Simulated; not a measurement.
# B on Cu(111): change of the work function, part 2 of 4

How does B on the fcc site change the work function of Cu(111) as the layer fills?

Plane-wave DFT, PBE, built-in PAW.

So far, work function, upper face (eV): step 2 (the clean slab) 4.79.

## Step 3: The covered slab, k-mesh 4×4×1, coverage 0.111 ML

System of this step: Cu36B (B/Cu(111)). The cell holds 37 atoms: 36 Cu and 1 B. Its edges and angles: a = 7.658 Å, b = 7.658 Å, c = 25.919 Å, α = 90.0°, β = 90.0°, γ = 60.0°. Vacuum lies along c.

The clean slab as it ended is repeated in the plane and the adsorbate is set on one face; the cell's size fixes the coverage, and the k-mesh shrinks with it to keep the sampling density about even. Adsorbate and upper layers relax, since the dipole depends on the height.

The input, input.yaml:

```yaml
crystal:
  lattice:
    - [7.6579664403, 1.0e-10, 0.0]
    - [3.8289832201, 6.6319934787, 0.0]
    - [0.0, 0.0, 25.9193522616]
  atoms:
    - { symbol: Cu, position: [0.0, 0.0, 0.3472308995] }
    - { symbol: Cu, position: [0.1111111111, 0.1111111111, 0.4276431895] }
    - { symbol: Cu, position: [0.2222222222, 0.2222222222, 0.5080554796] }
    - { symbol: Cu, position: [0.0, 0.0, 0.5884677697] }
    - { symbol: Cu, position: [0.0, 0.3333333333, 0.3472308995] }
    - { symbol: Cu, position: [0.1111111111, 0.4444444444, 0.4276431895] }
    - { symbol: Cu, position: [0.2222222222, 0.5555555556, 0.5080554796] }
    - { symbol: Cu, position: [0.0, 0.3333333333, 0.5884677697] }
    - { symbol: Cu, position: [0.0, 0.6666666667, 0.3472308995] }
    - { symbol: Cu, position: [0.1111111111, 0.7777777778, 0.4276431895] }
    - { symbol: Cu, position: [0.2222222222, 0.8888888889, 0.5080554796] }
    - { symbol: Cu, position: [0.0, 0.6666666667, 0.5884677697] }
    - { symbol: Cu, position: [0.3333333333, 0.0, 0.3472308995] }
    - { symbol: Cu, position: [0.4444444444, 0.1111111111, 0.4276431895] }
    - { symbol: Cu, position: [0.5555555556, 0.2222222222, 0.5080554796] }
    - { symbol: Cu, position: [0.3333333333, 0.0, 0.5884677697] }
    - { symbol: Cu, position: [0.3333333333, 0.3333333333, 0.3472308995] }
    - { symbol: Cu, position: [0.4444444444, 0.4444444444, 0.4276431895] }
    - { symbol: Cu, position: [0.5555555556, 0.5555555556, 0.5080554796] }
    - { symbol: Cu, position: [0.3333333333, 0.3333333333, 0.5884677697] }
    - { symbol: Cu, position: [0.3333333333, 0.6666666667, 0.3472308995] }
    - { symbol: Cu, position: [0.4444444444, 0.7777777778, 0.4276431895] }
    - { symbol: Cu, position: [0.5555555556, 0.8888888889, 0.5080554796] }
    - { symbol: Cu, position: [0.3333333333, 0.6666666667, 0.5884677697] }
    - { symbol: Cu, position: [0.6666666667, 0.0, 0.3472308995] }
    - { symbol: Cu, position: [0.7777777778, 0.1111111111, 0.4276431895] }
    - { symbol: Cu, position: [0.8888888889, 0.2222222222, 0.5080554796] }
    - { symbol: Cu, position: [0.6666666667, 0.0, 0.5884677697] }
    - { symbol: Cu, position: [0.6666666667, 0.3333333333, 0.3472308995] }
    - { symbol: Cu, position: [0.7777777778, 0.4444444444, 0.4276431895] }
    - { symbol: Cu, position: [0.8888888889, 0.5555555556, 0.5080554796] }
    - { symbol: Cu, position: [0.6666666667, 0.3333333333, 0.5884677697] }
    - { symbol: Cu, position: [0.6666666667, 0.6666666667, 0.3472308995] }
    - { symbol: Cu, position: [0.7777777778, 0.7777777778, 0.4276431895] }
    - { symbol: Cu, position: [0.8888888889, 0.8888888889, 0.5080554796] }
    - { symbol: Cu, position: [0.6666666667, 0.6666666667, 0.5884677697] }
    - { symbol: B, position: [0.1111111111, 0.1111111111, 0.6527691005] }
kpoints:
  mp_grid: { grid: [4, 4, 1] }
hamiltonian:
  xc: pbe
scf:
  occupations: { method: fermi_dirac, width: 0.1 }
  convergence: { dr2_threshold: 1.0e-08 }
efield:
  axis: 3
  dipole_correction: true
  ramp_position: 0.97
  ramp_width: 0.06
relax:
  f_tol: 0.02
  max_steps: 60
  constraints:
    - { sites: [0, 1, 4, 5, 8, 9, 12, 13, 16, 17, 20, 21, 24, 25, 28, 29, 32, 33] }
output:
  write_potential: true
  write_density: true
  volumetric_format: npy
```

Command:

```sh
dft run input.yaml --threads 4 --pin off --max-ram 16384MiB --backend cpu --events-out ev --progress --plain --runs-dir out
```

Numbers of over 12 decimals in the logs are rounded to 6 here.

Output:

```text
[...]
Crystal: 37 atoms, lattice volume = 1316.381 Å³
Basis set: ecut = 420 eV, 25701 PW (Γ), exchange–correlation on 108×108×360 points (8 copies of the dense FFT grid, shifted against one another)
Bands: 413, of which v1, the nominal top of the filled ones, is band 344 counted from 1 (343 counted from 0)
Symmetry: 6 space group operations
[...]
k-points: 4 of 16 (time reversal used)
[...]
SCF iter   1: F=—  HF=-238651.146442 eV  |F-HF|=—  |Δ(HF+E_count)|=         —  Δρ=2.08e-3  dr2=7.60e-2  ethr=1.77e-3  p=-0.102 e·Å  D=-1.40e-2 V/Å  ΔV_dip=0.36 eV  dr2_dipole=2.68e-4  V_vac-E_F(+/−)=5.08/4.71 eV  ⟨swp⟩=6.8  Hψ=6640  notcnv=0  defer=169
[...]
SCF iter  13: F=-238651.203179 eV  HF=-238651.203179 eV  |F-HF|=3.75e-8  |Δ(HF+E_count)|=   1.03e-7  Δρ=7.33e-7  dr2=5.50e-9  ethr=1.46e-12  p=-0.068 e·Å  D=-9.29e-3 V/Å  ΔV_dip=0.24 eV  dr2_dipole=6.70e-12  V_vac-E_F(+/−)=5.03/4.79 eV  ⟨swp⟩=8.5  Hψ=10575  notcnv=0
SCF 1 converged in 13 iterations: F = -238651.203179 eV  dr2 = 5.50e-9
[...]
relax step   1: F+E_penalty+E_count = -238651.20317892 eV  Δ(F+E_penalty+E_count) = +0.000e0 eV  max|allowed force component| = 2.451e0 eV/Å  Δτ_max = 0.0000 Å  (13 SCF iters, accepted)
[...]
iter 1 solved again at ethr=4.14e-5 eV; its pass at ethr=3.10e-3 eV (dr2=2.84e-1 eV) is discarded
[...]
SCF iter  13: F=-238651.595605 eV  HF=-238651.595605 eV  |F-HF|=1.00e-8  |Δ(HF+E_count)|=   3.50e-8  Δρ=5.03e-7  dr2=3.85e-9  ethr=1.46e-12  p=-0.057 e·Å  D=-7.85e-3 V/Å  ΔV_dip=0.20 eV  dr2_dipole=2.49e-10  V_vac-E_F(+/−)=5.01/4.80 eV  ⟨swp⟩=7.5  Hψ=11402  notcnv=0
SCF 2 converged in 13 iterations: F = -238651.595605 eV  dr2 = 3.85e-9
relax step   2: F+E_penalty+E_count = -238651.59560455 eV  Δ(F+E_penalty+E_count) = -3.924e-1 eV  max|allowed force component| = 1.905e0 eV/Å  Δτ_max = 0.1788 Å  (13 SCF iters, accepted)
SCF iter   1: F=—  HF=-238651.950002 eV  |F-HF|=—  |Δ(HF+E_count)|=         —  Δρ=4.43e-3  dr2=4.57e-1  ethr=5.72e-4  p=-0.057 e·Å  D=-7.85e-3 V/Å  ΔV_dip=0.20 eV  dr2_dipole=3.13e-2  V_vac-E_F(+/−)=5.03/4.82 eV  ⟨swp⟩=5.5  Hψ=3350  notcnv=0  defer=187
[...]
SCF iter  13: F=-238651.868462 eV  HF=-238651.868461 eV  |F-HF|=9.48e-8  |Δ(HF+E_count)|=   8.15e-8  Δρ=6.89e-7  dr2=8.56e-9  ethr=1.46e-12  p=-0.044 e·Å  D=-6.07e-3 V/Å  ΔV_dip=0.16 eV  dr2_dipole=6.85e-10  V_vac-E_F(+/−)=4.98/4.82 eV  ⟨swp⟩=7.8  Hψ=11665  notcnv=0
SCF 3 converged in 13 iterations: F = -238651.868462 eV  dr2 = 8.56e-9
relax step   3: F+E_penalty+E_count = -238651.86846151 eV  Δ(F+E_penalty+E_count) = -2.729e-1 eV  max|allowed force component| = 2.994e-1 eV/Å  Δτ_max = 0.1949 Å  (13 SCF iters, accepted)
[...]
relax step   4: F+E_penalty+E_count = -238651.89096643 eV  Δ(F+E_penalty+E_count) = -2.250e-2 eV  max|allowed force component| = 1.492e-1 eV/Å  Δτ_max = 0.0454 Å  (11 SCF iters, accepted)
[...]
relax step   5: F+E_penalty+E_count = -238651.89676392 eV  Δ(F+E_penalty+E_count) = -5.797e-3 eV  max|allowed force component| = 3.103e-2 eV/Å  Δτ_max = 0.0317 Å  (10 SCF iters, accepted)
SCF iter   1: F=—  HF=-238651.897216 eV  |F-HF|=—  |Δ(HF+E_count)|=         —  Δρ=1.40e-4  dr2=2.05e-4  ethr=2.07e-7  p=-0.043 e·Å  D=-5.97e-3 V/Å  ΔV_dip=0.15 eV  dr2_dipole=1.41e-5  V_vac-E_F(+/−)=4.98/4.82 eV  ⟨swp⟩=3.5  Hψ=2786  notcnv=0  defer=188
[...]
SCF iter   9: F=-238651.896870 eV  HF=-238651.896870 eV  |F-HF|=2.76e-8  |Δ(HF+E_count)|=   1.56e-8  Δρ=3.19e-7  dr2=1.32e-9  ethr=1.46e-12  p=-0.043 e·Å  D=-5.95e-3 V/Å  ΔV_dip=0.15 eV  dr2_dipole=2.09e-11  V_vac-E_F(+/−)=4.98/4.82 eV  ⟨swp⟩=8.8  Hψ=10430  notcnv=0
SCF 6 converged in 9 iterations: F = -238651.896870 eV  dr2 = 1.32e-9
relax step   6: F+E_penalty+E_count = -238651.89687017 eV  Δ(F+E_penalty+E_count) = -1.063e-4 eV  max|allowed force component| = 7.415e-4 eV/Å  Δτ_max = 0.0024 Å  (9 SCF iters, accepted)
NSCF: frozen V_eff on 4 k-points
[...]
WARN: The output density's exchange-correlation potential varies sharply where the density is thin. Do not read a vacuum level from v_tot or v_xc, or from such a field of the output density. On a cell that repeats whose density bears no net charge and no dipole along the vacuum's axis use v_es (v_loc + v_h of the components); under efield.dipole_correction with no amplitude use v_es + v_field, which holds any externa [...]
SCF converged after 9 iterations
Free energy (F): -238651.896870 eV
[...]
Internal energy: -238651.461101 eV  (E = F + TS)
E sigma→0 (E₀):  -238651.678985 eV
Entropy (-TS):   -0.435769 eV (-11.778 meV/atom)
Fermi energy:    2.225100 eV
Dipole field:    D = -0.005957 V/Å  (p = -0.043336 e·Å, saw-weighted, corrected)
Work function:   Φ+ = 4.9776 eV   Φ− = 4.8232 eV
[...]
--- Forces (eV/Å), atoms counted from 1 ---
  atom   1  Cu    -0.01565410    -0.00903790    -0.02736952
  atom   2  Cu     0.00000000     0.00000000    -0.05472937
  atom   3  Cu     0.00002315     0.00001337     0.00048820
  atom   4  Cu    -0.00063165    -0.00036468    -0.00027255
  atom   5  Cu    -0.00000000     0.01807579    -0.02736952
  atom   6  Cu     0.02015076    -0.01278549     0.02301729
  atom   7  Cu     0.00004794    -0.00002768     0.00038633
  atom   8  Cu    -0.00000000     0.00072936    -0.00027255
  atom   9  Cu    -0.02278017     0.01315214    -0.00354030
  atom  10  Cu     0.02114794    -0.01105833     0.02301729
  atom  11  Cu     0.00000000    -0.00002673     0.00048820
  atom  12  Cu     0.00034046    -0.00019657     0.00030306
  atom  13  Cu     0.01565410    -0.00903790    -0.02736952
  atom  14  Cu    -0.00099717     0.02384382     0.02301729
  atom  15  Cu    -0.00000000     0.00005535     0.00038633
  atom  16  Cu     0.00063165    -0.00036468    -0.00027255
  atom  17  Cu     0.01530687     0.00883743     0.00255508
  atom  18  Cu     0.00000000     0.00000000     0.02582393
  atom  19  Cu    -0.00004794    -0.00002768     0.00038633
  atom  20  Cu     0.00030621     0.00017679    -0.00074154
  atom  21  Cu     0.00000000    -0.01767485     0.00255508
  atom  22  Cu    -0.02114794    -0.01105833     0.02301729
  atom  23  Cu    -0.00048209     0.00027834     0.00008159
  atom  24  Cu     0.00000000    -0.00035358    -0.00074154
  atom  25  Cu     0.00000000    -0.02630428    -0.00354030
  atom  26  Cu     0.00099717     0.02384382     0.02301729
  atom  27  Cu    -0.00002315     0.00001337     0.00048820
  atom  28  Cu    -0.00000000     0.00039313     0.00030306
  atom  29  Cu    -0.01530687     0.00883743     0.00255508
  atom  30  Cu    -0.02015076    -0.01278549     0.02301729
  atom  31  Cu     0.00000000    -0.00055667     0.00008159
  atom  32  Cu    -0.00030621     0.00017679    -0.00074154
  atom  33  Cu     0.02278017     0.01315214    -0.00354030
  atom  34  Cu     0.00000000    -0.00000000    -0.02526559
  atom  35  Cu     0.00048209     0.00027834     0.00008159
  atom  36  Cu    -0.00034046    -0.00019657     0.00030306
  atom  37  B      0.00000000     0.00000000     0.00041412
  max |Σ_I F_I| component: 1.79e-5 eV/Å
--- Band table (eV) ---
  k-point 0: bands = [... 340 lower, 1.3409, 1.5158, 1.5158, 1.8035, 1.8123, 1.8123, 1.8392, 2.9876, ... 65 higher]
  k-point 1: bands = [... 340 lower, 1.4372, 1.4876, 1.5184, 1.9703, 2.2980, 2.4120, 2.6097, 2.8599, ... 65 higher]
  k-point 2: bands = [... 340 lower, 2.0481, 2.0572, 2.0754, 2.4566, 2.4589, 2.4953, 2.6334, 2.6948, ... 65 higher]
  k-point 3: bands = [... 340 lower, 2.0293, 2.1146, 2.1836, 2.3357, 2.5757, 2.6075, 2.6626, 2.6938, ... 65 higher]
--- Relaxed structure (6 steps of the walk, 6 accepted, 0 SCFs on fresh bases) ---
  F+E_penalty+E_count = -238651.89687017 eV   max|allowed force component| = 7.415e-4 eV/Å
  atoms:
    - { symbol: Cu, position: [1.1111113280699718e-11, 1.111111328069972e-11, 0.347231] }
    - { symbol: Cu, position: [0.111111, 0.111111, 0.427643] }
    - { symbol: Cu, position: [0.221718, 0.221718, 0.508073] }
    - { symbol: Cu, position: [-0.00458835, -0.00458835, 0.589865] }
    - { symbol: Cu, position: [1.1111139786024182e-11, 0.333333, 0.347231] }
    - { symbol: Cu, position: [0.111111, 0.444444, 0.427643] }
    - { symbol: Cu, position: [0.222610, 0.555361, 0.508210] }
    - { symbol: Cu, position: [-0.00458835, 0.342510, 0.589865] }
    - { symbol: Cu, position: [-2.2222224060897133e-11, 0.666667, 0.347231] }
    - { symbol: Cu, position: [0.111111, 0.777778, 0.427643] }
    - { symbol: Cu, position: [0.221718, 0.889897, 0.508073] }
    - { symbol: Cu, position: [-0.000897469, 0.667115, 0.587499] }
    - { symbol: Cu, position: [0.333333, 1.1111113280699722e-11, 0.347231] }
    - { symbol: Cu, position: [0.444444, 0.111111, 0.427643] }
    - { symbol: Cu, position: [0.555361, 0.222610, 0.508210] }
    - { symbol: Cu, position: [0.342510, -0.00458835, 0.589865] }
    - { symbol: Cu, position: [0.333333, 0.333333, 0.347231] }
    - { symbol: Cu, position: [0.444444, 0.444444, 0.427643] }
    - { symbol: Cu, position: [0.555361, 0.555361, 0.508210] }
    - { symbol: Cu, position: [0.333496, 0.333496, 0.588927] }
    - { symbol: Cu, position: [0.333333, 0.666667, 0.347231] }
    - { symbol: Cu, position: [0.444444, 0.777778, 0.427643] }
    - { symbol: Cu, position: [0.555197, 0.889068, 0.507577] }
    - { symbol: Cu, position: [0.333496, 0.666341, 0.588927] }
    - { symbol: Cu, position: [0.666667, -2.2222204306928896e-11, 0.347231] }
    - { symbol: Cu, position: [0.777778, 0.111111, 0.427643] }
    - { symbol: Cu, position: [0.889897, 0.221718, 0.508073] }
    - { symbol: Cu, position: [0.667115, -0.000897469, 0.587499] }
    - { symbol: Cu, position: [0.666667, 0.333333, 0.347231] }
    - { symbol: Cu, position: [0.777778, 0.444444, 0.427643] }
    - { symbol: Cu, position: [0.889068, 0.555197, 0.507577] }
    - { symbol: Cu, position: [0.666341, 0.333496, 0.588927] }
    - { symbol: Cu, position: [0.666667, 0.666667, 0.347231] }
    - { symbol: Cu, position: [0.777778, 0.777778, 0.427643] }
    - { symbol: Cu, position: [0.889068, 0.889068, 0.507577] }
    - { symbol: Cu, position: [0.667115, 0.667115, 0.587499] }
    - { symbol: B, position: [0.111111, 0.111111, 0.635284] }
```

Wall time 7.6 min (4 threads of Intel Xeon Platinum 8488C (Sapphire Rapids), shared host); peak memory 9.5 GiB.

The steps of the relaxation:

```
step  energy less that of the first step (eV)  largest force component (eV/Å)
   1                                   0.0000                          2.4507
   2                                  -0.3924                          1.9050
   3                                  -0.6653                          0.2994
   4                                  -0.6878                          0.1492
   5                                  -0.6936                          0.0310
   6                                  -0.6937                          0.0007
```

Forces are held to the 6 operations that the run works with; a distortion that breaks them can't arise in this run.

The atoms that moved most (Å):

```
atom      dx      dy      dz  length
 B37   0.000   0.000  -0.453   0.453
 Cu8   0.000   0.061   0.036   0.071
 Cu4  -0.053  -0.030   0.036   0.071
Cu16   0.053  -0.030   0.036   0.071
Cu36   0.005   0.003  -0.025   0.026
Cu12  -0.005   0.003  -0.025   0.026
Cu28   0.000  -0.006  -0.025   0.026
Cu23  -0.002   0.001  -0.012   0.013
```

The relaxed structure:

```xyz
37
Lattice="7.6580 0.0000 0.0000 3.8290 6.6320 0.0000 0.0000 0.0000 25.9194" Properties=species:S:1:pos:R:3
Cu    0.0000    0.0000    9.0000
Cu    1.2763    0.7369   11.0842
Cu    2.5469    1.4704   13.1689
Cu   -0.0527   -0.0304   15.2889
Cu    1.2763    2.2107    9.0000
Cu    2.5527    2.9476   11.0842
Cu    3.8312    3.6832   13.1725
Cu    1.2763    2.2715   15.2889
Cu    2.5527    4.4213    9.0000
Cu    3.8290    5.1582   11.0842
Cu    5.1053    5.9018   13.1689
Cu    2.5475    4.4243   15.2276
Cu    2.5527    0.0000    9.0000
Cu    3.8290    0.7369   11.0842
Cu    5.1053    1.4764   13.1725
Cu    2.6054   -0.0304   15.2889
Cu    3.8290    2.2107    9.0000
Cu    5.1053    2.9476   11.0842
Cu    6.3794    3.6832   13.1725
Cu    3.8309    2.2117   15.2646
Cu    5.1053    4.4213    9.0000
Cu    6.3816    5.1582   11.0842
Cu    7.6559    5.8963   13.1561
Cu    5.1053    4.4192   15.2646
Cu    5.1053    0.0000    9.0000
Cu    6.3816    0.7369   11.0842
Cu    7.6638    1.4704   13.1689
Cu    5.1053   -0.0060   15.2276
Cu    6.3816    2.2107    9.0000
Cu    7.6580    2.9476   11.0842
Cu    8.9343    3.6821   13.1561
Cu    6.3798    2.2117   15.2646
Cu    7.6580    4.4213    9.0000
Cu    8.9343    5.1582   11.0842
Cu   10.2127    5.8963   13.1561
Cu    7.6631    4.4243   15.2276
B     1.2763    0.7369   16.4662
```

This step gave:

- energy at zero smearing: -238651.6790 eV
- work function, upper face: 4.978 eV
- work function, lower face: 4.823 eV
- dipole along the normal: -0.04334 e·Å
- step between the vacuum levels: 0.1544 eV

Running mean over 2.084 Å of the planar mean; the ramp of the sawtooth is left out. The electron's electrostatic potential energy less the Fermi level by z:

```
z (Å)  electron's electrostatic potential energy less the Fermi level (eV)
    4                                                                 4.82
    5                                                                 4.82
    6                                                                 4.77
    7                                                                 4.13
    8                                                                -2.73
    9                                                                -8.54
   10                                                                -8.79
   11                                                                -8.85
   12                                                                -8.84
   13                                                                -8.81
   14                                                                -8.73
   15                                                                -8.85
   16                                                                -6.06
   17                                                                 2.74
   18                                                                 4.72
   19                                                                 4.96
   20                                                                 4.98
   21                                                                 4.98
   22                                                                 4.98
```

The relaxation took 6 steps and lowered the energy by 0.69 eV; the largest force on the free atoms ends at 7.4e-4 eV/Å.

The covered face has 4.98 eV, +0.19 eV against the clean one; the bare back face has moved by +0.04 eV, a measure of how thin the slab is.

(Continued in part 3 of 4.)

[Logs are printed without paths, hosts, clocks, repeated set-up lines and the standing remarks that a program may print on its own settings, such as how far it seeks lower states.]

[Hosts, paths, dates, database ids (printed as entryN), source tags and the programs' standing remarks are cut or masked in the printed files.]

[Maps of the electrostatic potential energy from the program leave out the sawtooth potential of an applied field or a dipole correction, so their vacuum need not be flat; planar profiles and work functions include it.]
